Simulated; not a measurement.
# 1T-HfS2 of n layers: modes against thickness, part 2 of 2

Aim: how do the zone-centre modes of 1T-HfS2 of n layers change with n?

DFT PBE+D3(BJ), scalar-relativistic, plane waves, PAW; PAW set soft_1.

So far. Step 3 (Relaxation of a member: n = 1): The largest force component left is 0.059 meV/Å. Step 4 (Zone-centre modes of the member: n = 1): With the three translations set apart, the lowest mode of the cell is real, 146 cm⁻¹, and the highest lies at 320.6 cm⁻¹.

### Step 6. A member of the series: n = 3

The relaxation for n = 3 is finished with tight tolerances.

Input file input.yaml:

```yaml
crystal:
  lattice:
    - [3.6102964669, 0.0, 0.0]
    - [-1.8051482335, 3.1266084556, 0.0]
    - [0.0, 0.0, 52.9999888]
  atoms:
    - { symbol: Hf, position: [0.0, 0.0, 0.1796536863] }
    - { symbol: S, position: [0.3333333333, 0.6666666667, 0.2071116919] }
    - { symbol: S, position: [0.6666666667, 0.3333333333, 0.1521350025] }
    - { symbol: Hf, position: [0.0, 0.0, 0.2886793063] }
    - { symbol: S, position: [0.3333333333, 0.6666666667, 0.3161255014] }
    - { symbol: S, position: [0.6666666667, 0.3333333333, 0.2612331112] }
    - { symbol: Hf, position: [0.0, 0.0, 0.3977049263] }
    - { symbol: S, position: [0.3333333333, 0.6666666667, 0.4252236101] }
    - { symbol: S, position: [0.6666666667, 0.3333333333, 0.3702469206] }
  periodic: [true, true, false]
kpoints:
  mp_grid: { grid: [9, 9, 1] }
hamiltonian:
  xc: pbe
  dispersion: d3bj
  pseudopotentials: { kind: paw, paw: { folder: soft_1 } }
scf:
  occupations: { method: fixed }
output:
  forces: true
  stress: true
  eigenvalues: true
relax:
  adjacent_minimum: "off"
  f_tol: 0.001
  max_steps: 60
  cell: { stress_2d_tol: 0.002 }
```

The run is started by

```sh
dft run input.yaml --threads 8 --pin off --max-ram 20480MiB --backend cpu --events-out ev --progress --plain --runs-dir out
```

Numbers of over 12 decimals in the logs are rounded to 6 here.

The log of the run:

```text
[...]
Crystal: 9 atoms, lattice volume = 598.263 Å³
Basis set: ecut = 420 eV, 11529 PW (Γ), exchange–correlation on 50×50×720 points (8 copies of the dense FFT grid, shifted against one another)
Bands: 69, of which v1, the nominal top of the filled ones, is band 57 counted from 1 (56 counted from 0)
Symmetry: 12 space group operations
[...]
k-points: 12 of 81
[...]
- { symbol: S, position: [0.333333, 0.666667, 0.207102] }
    - { symbol: S, position: [0.666667, 0.333333, 0.152122] }
    - { symbol: Hf, position: [0, 0, 0.288679] }
    - { symbol: S, position: [0.333333, 0.666667, 0.316126] }
    - { symbol: S, position: [0.666667, 0.333333, 0.261233] }
    - { symbol: Hf, position: [0, 0, 0.397716] }
    - { symbol: S, position: [0.333333, 0.666667, 0.425237] }
    - { symbol: S, position: [0.666667, 0.333333, 0.370257] }
[key lines of the parts left out:]
SCF converged after 12 iterations
Free energy (F): -52595.721630 eV
Fermi energy:    -6.308005 eV
P = ½ c Tr σ = 0.0001 N/m
```

The job ended after 23 s (8 threads of Arm Neoverse V1, shared host; peak memory 2.1 GiB).

Little changed from the start: no atom moved by 0.005 Å and no cell edge by 0.1 %.

Numbers from this step:

```yaml
gap_on_the_k_mesh: 1.114 eV
```

The largest force component left is 0.13 meV/Å.

### Step 7. Zone-centre modes of the member: n = 3

The zone-centre modes follow for n = 3.

Input file input.yaml:

```yaml
crystal:
  lattice:
    - [3.6102913678, 0.0, 0.0]
    - [-1.8051456839, 3.1266040396, 0.0]
    - [0.0, 0.0, 52.9999888]
  atoms:
    - { symbol: Hf, position: [0.0, 0.0, 0.1796427189] }
    - { symbol: S, position: [0.3333333333, 0.6666666667, 0.2071015468] }
    - { symbol: S, position: [0.6666666667, 0.3333333333, 0.1521220646] }
    - { symbol: Hf, position: [0.0, 0.0, 0.2886793063] }
    - { symbol: S, position: [0.3333333333, 0.6666666667, 0.3161260335] }
    - { symbol: S, position: [0.6666666667, 0.3333333333, 0.261232579] }
    - { symbol: Hf, position: [0.0, 0.0, 0.3977158937] }
    - { symbol: S, position: [0.3333333333, 0.6666666667, 0.4252365479] }
    - { symbol: S, position: [0.6666666667, 0.3333333333, 0.3702570658] }
  periodic: [true, true, false]
kpoints:
  mp_grid: { grid: [9, 9, 1] }
hamiltonian:
  xc: pbe
  dispersion: d3bj
  pseudopotentials: { kind: paw, paw: { folder: soft_1 } }
scf:
  occupations: { method: fixed }
output:
  eigenvalues: true
phonons:
  method: dfpt
```

The log of the run:

```text
[...]
Crystal: 9 atoms, lattice volume = 598.261 Å³
Basis set: ecut = 420 eV, 11529 PW (Γ), exchange–correlation on 50×50×720 points (8 copies of the dense FFT grid, shifted against one another)
Bands: 69, of which v1, the nominal top of the filled ones, is band 57 counted from 1 (56 counted from 0)
Symmetry: 12 space group operations
[...]
ASR residual: 1.226e-4 → 0.000e0 eV/Å²; symmetrization residual: 2.855e-5 eV/Å²
[...]
ASR residual per site (eV/Å²): 8.20e-5 4.97e-5 1.04e-4 8.06e-5 1.23e-4 1.14e-4 9.84e-5 9.22e-5 9.40e-5
  Γ frequencies (cm⁻¹): 0.00 0.00 0.00 12.53 12.53 21.47 21.47 24.04 42.16 148.77 148.77 149.81 149.81 153.93 153.93 253.95 253.95 254.38 254.38 256.17 256.17 320.85 321.28 321.70 321.75 327.78 329.28
[...]
[key lines of the parts left out:]
SCF converged after 14 iterations
Free energy (F): -52595.721630 eV
Fermi energy:    -6.308002 eV
```

Run time: 8.5 min. Hardware: 8 threads; peak memory 4.3 GiB; 61 min of CPU time.

Numbers from this step:

| Property | Result |
| --- | --- |
| sum-rule residual before enforcement | 1.23e-4 eV/Å² |
| highest mode at the zone centre of this cell (no LO-TO term) | 329.3 cm⁻¹ |
| lowest mode at the zone centre of this cell, translations apart | 12.53 cm⁻¹ |

Without the LO-TO term. Patterns of degenerate modes are one choice out of their space. The modes at Γ (shares of kinetic energy by element, %):

```
mode  frequency (cm⁻¹)  symmetry  Hf %  S %
   1               0.0  acoustic    74   26
   2               0.0  acoustic    74   26
   3               0.0  acoustic    74   26
   4              12.5        Eg    74   26
   5              12.5        Eg    74   26
   6              21.5        Eu    76   24
   7              21.5        Eu    76   24
   8              24.0       A1g    74   26
   9              42.2       A2u    75   25
  10             148.8        Eu    26   74
  11             148.8        Eu    26   74
  12             149.8        Eg    26   74
  13             149.8        Eg    26   74
  14             153.9        Eu    24   76
  15             153.9        Eu    24   76
  16             253.9        Eg     0  100
  17             253.9        Eg     0  100
  18             254.4        Eu     0  100
  19             254.4        Eu     0  100
  20             256.2        Eg     0  100
  21             256.2        Eg     0  100
  22             320.9       A1g     2   98
  23             321.3       A2u    19   81
  24             321.7       A2u    16   84
  25             321.8       A1g    20   80
  26             327.8       A2u    16   84
  27             329.3       A1g     4   96
```

Displacements in mode 5 (12.5 cm⁻¹), the largest set to 1:
```
Hf1 -1.00  0.08  0.00
S2  -0.97  0.08  0.00
S3  -0.98  0.08  0.00
Hf4  0.00  0.00  0.00
S5   0.01  0.00  0.00
S6  -0.01  0.00  0.00
Hf7  1.00 -0.08  0.00
S8   0.98 -0.08  0.00
S9   0.97 -0.08  0.00
```

Displacements in mode 6 (21.5 cm⁻¹), the largest set to 1:
```
Hf1 -0.50  0.02  0.00
S2  -0.46  0.02  0.00
S3  -0.48  0.02  0.00
Hf4  1.00 -0.05  0.00
S5   0.94 -0.05  0.00
S6   0.94 -0.05  0.00
Hf7 -0.50  0.02  0.00
S8  -0.48  0.02  0.00
S9  -0.46  0.02  0.00
```

With the three translations set apart, the lowest mode of the cell is real, 12.5 cm⁻¹, and the highest lies at 329.3 cm⁻¹.

### Step 8. The series together

The members are set side by side, also those not shown above.

Levels are modes at the zone centre of the cell, translations apart; they are counted by rank, so a column need not follow one mode. Cells along the series:

```
n  atoms in the cell  space group  first cell vector (Å)  lowest level (cm⁻¹)  second level from below (cm⁻¹)  third level from below (cm⁻¹)  highest level (cm⁻¹)  gap on mesh (eV)
1                  3        P-3m1                  3.618                146.3                           252.9                          320.2                 320.6              1.23
2                  6        P-3m1                  3.612                17.41                           33.81                          148.2                 328.1              1.15
3                  9        P-3m1                   3.61                12.53                           21.47                          24.04                 329.3             1.114
```

### Step 9. What came out

| Property | Result |
| --- | --- |
| members | 3 |
| highest level, n = 1 | 320.6 cm⁻¹ |
| highest level, n = 3 | 329.3 cm⁻¹ |

**Reading.** From n = 1 to 3 the lowest level goes from 146.3 to 12.5 cm⁻¹ and the highest from 320.6 to 329.3 cm⁻¹. These are levels by rank and need not be the same mode: a single layer has no interlayer modes, which come lowest from two layers on. These are harmonic frequencies at zero temperature: anharmonic shifts, linewidths and thermal expansion are left out. Spin-orbit coupling is left out, which can matter for the heavy elements here. In the phonons the program holds the C6 weights of the dispersion term fixed, leaving out their change with coordination. In a sheet the LO-TO splitting vanishes at the zone centre, so no such term is missing here.

[Logs are printed without paths, hosts, clocks, repeated set-up lines and the standing remarks that a program may print on its own settings, such as how far it seeks lower states.]

[Hosts, paths, dates, database ids (printed as entryN), source tags and the programs' standing remarks are cut or masked in the printed files.]
